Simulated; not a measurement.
# Angle-resolved view of the (110) face of zinc-blende BN (18-atom slab), part 3 of 3

How far below the vacuum do the levels of the (110) face of zinc-blende BN (18-atom slab) lie, and where along the normal do they sit?

DFT, PBEsol, plane-wave PAW, scalar-relativistic; PAW set soft_1.

So far: Starting point; Relaxing the atoms; Bands by layer.

### Step 3. Bands by layer (continued)

Maxima picked by a test of local sharpness, so broad peaks and shoulders can be missing; peaks within 0.45 eV of a curve's cut are left out. Valence peaks, by row:

| photon energy (eV) | binding energy (eV) | height (% of the maximum within 13 eV) | main shell | its share (%) |
| --- | --- | --- | --- | --- |
| 21.2 | 8.499 | 61.26 | N 2p | 77.87 |
| 21.2 | 4.999 | 90.18 | N 2p | 77.38 |
| 21.2 | 4.149 | 99.85 | N 2p | 78.55 |
| 21.2 | 3.049 | 100 | N 2p | 81.07 |
| 21.2 | 0.249 | 95.35 | N 2p | 95.54 |
| 40.8 | 15.45 | 22.93 | N 2s | 58.61 |
| 40.8 | 8.499 | 52.22 | N 2p | 79.93 |
| 40.8 | 4.999 | 73.18 | N 2p | 84.7 |
| 40.8 | 4.149 | 81.5 | N 2p | 86.34 |
| 40.8 | 3.049 | 81.45 | N 2p | 88.53 |
| 40.8 | 0.249 | 100 | N 2p | 95.48 |
| 100 | 15.4 | 55.06 | N 2s | 83.79 |
| 100 | 8.499 | 59.55 | N 2p | 70.75 |
| 100 | 7.049 | 54.4 | N 2p | 74.3 |
| 100 | 5.049 | 75.03 | N 2p | 82.78 |
| 100 | 4.149 | 81.71 | N 2p | 86.15 |
| 100 | 3.049 | 81.14 | N 2p | 89.16 |
| 100 | 0.249 | 100 | N 2p | 90.66 |
| 1487 | 15.4 | 382.3 | N 2s | 95.92 |
| 1487 | 8.499 | 100 | N 2s | 52.53 |
| 1487 | 7.199 | 83.37 | N 2s | 58.59 |
| 1487 | 6.099 | 74.01 | N 2s | 52.76 |
| 1487 | 5.299 | 74.09 | N 2s | 51.04 |
| 1487 | 3.049 | 52.1 | N 2p | 42.43 |
| 1487 | 0.249 | 80.52 | N 2s | 68 |
| 8048 | 15.4 | 464.7 | N 2s | 96.94 |
| 8048 | 8.499 | 100 | N 2s | 64.51 |
| 8048 | 7.199 | 83.85 | N 2s | 71.75 |
| 8048 | 5.399 | 67.15 | N 2s | 69.66 |
| 8048 | 0.299 | 72.3 | N 2s | 91.9 |

The planar mean, electrostatic potential oscillates, so the rows of the table below give means over windows of 1 Å about each position, cut where the curve ends. Its maxima inside the range that stand out by 2 % of the span (Å: eV): 7.8: -7.57, 9.1: -4.04, 10.4: -4.68, 11.6: -4.57, 12.9: -4.57, 14.2: -4.68, 15.4: -4.04, 16.8: -7.57. Its minima: 7.4: -10.4, 8.3: -12.2, 9.7: -11.8, 11.0: -11.9, 12.3: -11.9, 13.5: -11.9, 14.9: -11.8, 16.2: -12.2, 17.2: -10.4.

From the valence-band maximum. Planar mean, electrostatic potential against z; means over each step:

| z (Å) | planar mean, electrostatic potential (eV) |
| --- | --- |
| 0 | 6.70 |
| 1 | 6.70 |
| 2 | 6.70 |
| 3 | 6.70 |
| 4 | 6.70 |
| 5 | 6.67 |
| 6 | 5.69 |
| 7 | -5.70 |
| 8 | -9.80 |
| 9 | -7.26 |
| 10 | -8.68 |
| 11 | -9.52 |
| 12 | -8.76 |
| 13 | -7.80 |
| 14 | -8.13 |
| 15 | -8.81 |
| 16 | -9.58 |
| 17 | -8.99 |
| 18 | 1.24 |
| 19 | 6.50 |
| 20 | 6.70 |
| 21 | 6.70 |
| 22 | 6.70 |
| 23 | 6.70 |
| 24 | 6.70 |

The intensity has structure finer than the step of the table below, so its rows give means over 1 eV, whole bins alone (the curve runs from -22.2 to 1.38 eV). Peaks (eV: height): N K -3.0: 100.0, -0.2: 92.6; N K, E along x -4.2: 98.4; N K, E along y -8.5: 61.3, -3.0: 100, -0.2: 116; N K, E along z -3.0: 105, -0.3: 146; B K -15.4: 60.1, -4.2: 99.8.

Shapes are the site's partial DOS without matrix elements, which overweights lines from ligand s bands. The intensity by emission energy less the core level's binding energy, zero at the valence-band maximum; means over each step; 7 of 8 lines; values in % of the unpolarised maximum:

| emission energy less the core level's binding energy (eV) | N K | N K, E along x | N K, E along y | N K, E along z | B K | B K, E along x | B K, E along y |
| --- | --- | --- | --- | --- | --- | --- | --- |
| -21 | 0.617 | 0.623 | 0.603 | 0.624 | 5.08 | 5.39 | 5.08 |
| -20 | 1.07 | 1.07 | 1.04 | 1.11 | 10.6 | 11.2 | 10.7 |
| -19 | 1.82 | 1.81 | 1.78 | 1.88 | 19.6 | 20.9 | 19.9 |
| -18 | 2.64 | 2.63 | 2.59 | 2.71 | 29.9 | 32.3 | 30.3 |
| -17 | 3.27 | 3.27 | 3.22 | 3.32 | 41.8 | 46.1 | 42.4 |
| -16 | 3.49 | 3.36 | 3.43 | 3.69 | 55.2 | 61.7 | 55.9 |
| -15 | 2.97 | 2.76 | 2.83 | 3.32 | 55.6 | 64.2 | 55.5 |
| -14 | 2.15 | 2.12 | 2.04 | 2.28 | 27.4 | 34.3 | 25.1 |
| -13 | 2.21 | 2.38 | 2.21 | 2.03 | 10.3 | 12.3 | 9.69 |
| -12 | 3.53 | 4.02 | 3.60 | 2.97 | 7.09 | 8.17 | 6.83 |
| -11 | 9.24 | 11.0 | 9.52 | 7.24 | 10.9 | 12.5 | 10.4 |
| -10 | 23.8 | 26.3 | 25.0 | 20.2 | 24.4 | 26.0 | 23.1 |
| -9 | 47.2 | 50.6 | 50.4 | 40.7 | 42.0 | 42.6 | 40.1 |
| -8 | 53.0 | 59.9 | 51.7 | 47.3 | 43.1 | 43.2 | 45.3 |
| -7 | 55.2 | 61.7 | 52.9 | 51.0 | 51.5 | 51.4 | 53.2 |
| -6 | 66.6 | 74.4 | 64.3 | 60.9 | 67.4 | 70.9 | 68.2 |
| -5 | 84.9 | 93.1 | 81.6 | 80.0 | 90.4 | 94.1 | 90.7 |
| -4 | 93.0 | 95.4 | 91.6 | 92.1 | 94.2 | 94.6 | 91.8 |
| -3 | 95.1 | 92.6 | 95.5 | 97.3 | 85.8 | 83.8 | 81.9 |
| -2 | 62.5 | 63.2 | 61.4 | 62.8 | 45.8 | 47.2 | 42.8 |
| -1 | 38.4 | 28.8 | 38.0 | 48.4 | 16.9 | 17.3 | 16.0 |
| 0 | 48.7 | 11.1 | 59.8 | 75.2 | 10.5 | 9.06 | 10.3 |

Recipe: projected DOS times atomic cross section and asymmetry factor (linear light, 0° from the polarisation), occupied states only, Fermi edge at 77 K, a Lorentzian width of 0.1 eV growing by 0.08 eV per eV of binding energy, and a resolution of 0.2 eV. Each atom is damped by exp[−depth/(λ cos θ)], θ = 0° from the normal, λ from the universal curve. Curves are cut 10 eV under the photon energy, above any shell that the free atom's threshold puts out of reach, or at the lower edge of the window: 11.2 eV at 21.2 eV, 22.2 eV at 40.8 eV, 22.2 eV at 100 eV, 22.2 eV at 1486.7 eV and 22.2 eV at 8047.8 eV. Matrix elements of the solid and inelastic losses aren't modelled, nor non-dipole terms, which matter above 3 keV.

Share of each shell in the spectrum's area (%), by photon energy:

| shell | 21.2 eV | 40.8 eV | 100 eV | 1486.7 eV | 8047.8 eV |
| --- | --- | --- | --- | --- | --- |
| B 2s | 2.9 | 5.3 | 7.9 | 11.2 | 9.6 |
| B 2p | 16.7 | 10.1 | 4.4 | 0.2 | 0.0 |
| N 2s | 0.0 | 10.2 | 28.1 | 82.0 | 89.3 |
| N 2p | 80.4 | 74.4 | 59.7 | 6.6 | 1.0 |

Regions along c: top from 15.5 to 21.4 Å, middle from 10.4 to 14.2 Å.

States with weight above 0.08 nearest the zero at X of the zone, within the window kept, -6.8 to 4.0 eV (levels that the program groups as degenerate share a row):

| E (eV) | weight, total | weight, top | weight, middle |
| --- | --- | --- | --- |
| -4.87 | 1.00 | 0.20 | 0.27 |
| -4.24 | 1.00 | 0.34 | 0.23 |
| -3.99 | 1.00 | 0.33 | 0.13 |
| -3.63 | 1.00 | 0.40 | 0.05 |
| -3.06 | 1.00 | 0.23 | 0.30 |
| -3.00 | 1.00 | 0.18 | 0.47 |
| -0.58 | 1.00 | 0.46 | 0.02 |
| -0.46 | 1.00 | 0.44 | 0.04 |
| 2.40 | 1.00 | 0.43 | 0.08 |
| 2.45 | 1.00 | 0.46 | 0.04 |

States with weight above 0.08 nearest the zero at Γ of the zone, within the window kept, -6.8 to 4.0 eV (levels that the program groups as degenerate share a row):

| E (eV) | weight, total | weight, top | weight, middle |
| --- | --- | --- | --- |
| -3.05 | 1.00 | 0.25 | 0.24 |
| -2.64 | 1.00 | 0.18 | 0.24 |
| -1.81 | 1.00 | 0.29 | 0.32 |
| -1.54 | 1.00 | 0.16 | 0.52 |
| -1.33 | 1.00 | 0.15 | 0.47 |
| -1.22 | 1.00 | 0.32 | 0.26 |
| -0.75 | 1.00 | 0.19 | 0.21 |
| -0.44 | 1.00 | 0.05 | 0.65 |
| -0.12 | 1.00 | 0.38 | 0.08 |
| 0.00 | 1.00 | 0.32 | 0.18 |

States with weight above 0.08 nearest the zero at Y of the zone, within the window kept, -6.8 to 4.0 eV (levels that the program groups as degenerate share a row):

| E (eV) | weight, total | weight, top | weight, middle |
| --- | --- | --- | --- |
| -2.71 | 1.00 | 0.11 | 0.54 |
| -2.69 | 1.00 | 0.09 | 0.06 |
| -2.60 | 1.00 | 0.28 | 0.33 |
| -2.48 | 1.00 | 0.11 | 0.73 |
| -2.44 | 1.00 | 0.06 | 0.70 |
| -2.40 | 1.00 | 0.24 | 0.11 |
| -2.37 | 1.00 | 0.04 | 0.40 |
| -2.30 | 1.00 | 0.11 | 0.36 |
| -0.41 | 1.00 | 0.46 | 0.02 |
| -0.38 | 1.00 | 0.46 | 0.02 |

States with weight above 0.08 nearest the zero at S of the zone, within the window kept, -6.8 to 4.0 eV (levels that the program groups as degenerate share a row):

| E (eV) | weight, total | weight, top | weight, middle |
| --- | --- | --- | --- |
| -4.31 | 1.00 | 0.31 | 0.23 |
| -3.65 | 1.00 | 0.23 | 0.23 |
| -3.58 | 1.00 | 0.17 | 0.39 |
| -3.52 | 1.00 | 0.30 | 0.33 |
| -2.96 | 1.00 | 0.15 | 0.54 |
| -2.71 | 1.00 | 0.07 | 0.64 |
| -2.66 | 1.00 | 0.28 | 0.20 |
| -2.46 | 1.00 | 0.15 | 0.42 |
| -0.16 | 1.00 | 0.45 | 0.02 |
| -0.06 | 1.00 | 0.43 | 0.04 |

The largest force component on a free atom is 0.002 eV/Å, so the atoms are at rest for these settings too.

### Step 4. Results

| Quantity | Value |
| --- | --- |
| ionisation potential | 6.70 eV |
| electron affinity (Kohn–Sham) | 4.31 eV |
| states held at the top | -0.06 eV at S (43 % on each face); -0.16 eV at S (45 % on each face); -0.38 eV at Y (46 % on each face); -0.41 eV at Y (46 % on each face) |

The valence top of the (110) face of zinc-blende BN (18-atom slab) lies 6.70 eV below the vacuum and the lowest empty level 4.31 eV. The gap on the path is indirect, from Γ to X. 7 levels of weight over 0.3 between −3.0 and 3.0 eV at the labelled points keep to the outer layers (over 36 % in the top region, under 6 % in the middle), as surface states do; of these the nearest to the zero is at -0.06 eV (S). At 21.2 eV the valence spectrum has its highest listed peaks within 10.8 eV at 0.2 eV (N 2p), 3.0 eV (N 2p), 4.1 eV (N 2p), 5.0 eV (N 2p) and 8.5 eV (N 2p). At 1486.7 eV the valence spectrum has its highest listed peaks within 13 eV at 0.2 eV (N 2s), 5.3 eV (N 2s), 6.1 eV (N 2s), 7.2 eV (N 2s) and 8.5 eV (N 2s), and the deeper N 2s line at 15.4 eV is higher still. The shell named is the one with most of the intensity, cross sections included, not always the one with most states there. The slab's own atoms span 10.2 Å, so bulk bands appear as a few quantum-well levels, and states of the two faces can mix. The affinity uses the Kohn–Sham gap, which is too small, so the true affinity is lower and the true ionisation potential usually higher.

Run times and hardware (PBEsol, BN, 18 atoms, cutoff 420 eV), all on 4 threads of Intel Xeon at 2.50GHz (Skylake/Cascade Lake), shared host:

| run | k-mesh | wall time |
| --- | --- | --- |
| relaxation of atoms | 8×6×1 | 96 s |
| SCF, states at listed k-points and DOS | 10×8×1 | 69 s |

[Hosts, paths, dates, database ids (printed as entryN), source tags and the programs' standing remarks are cut or masked in the printed files.]

[Maps of the electrostatic potential energy from the program leave out the sawtooth potential of an applied field or a dipole correction, so their vacuum need not be flat; work functions include it.]
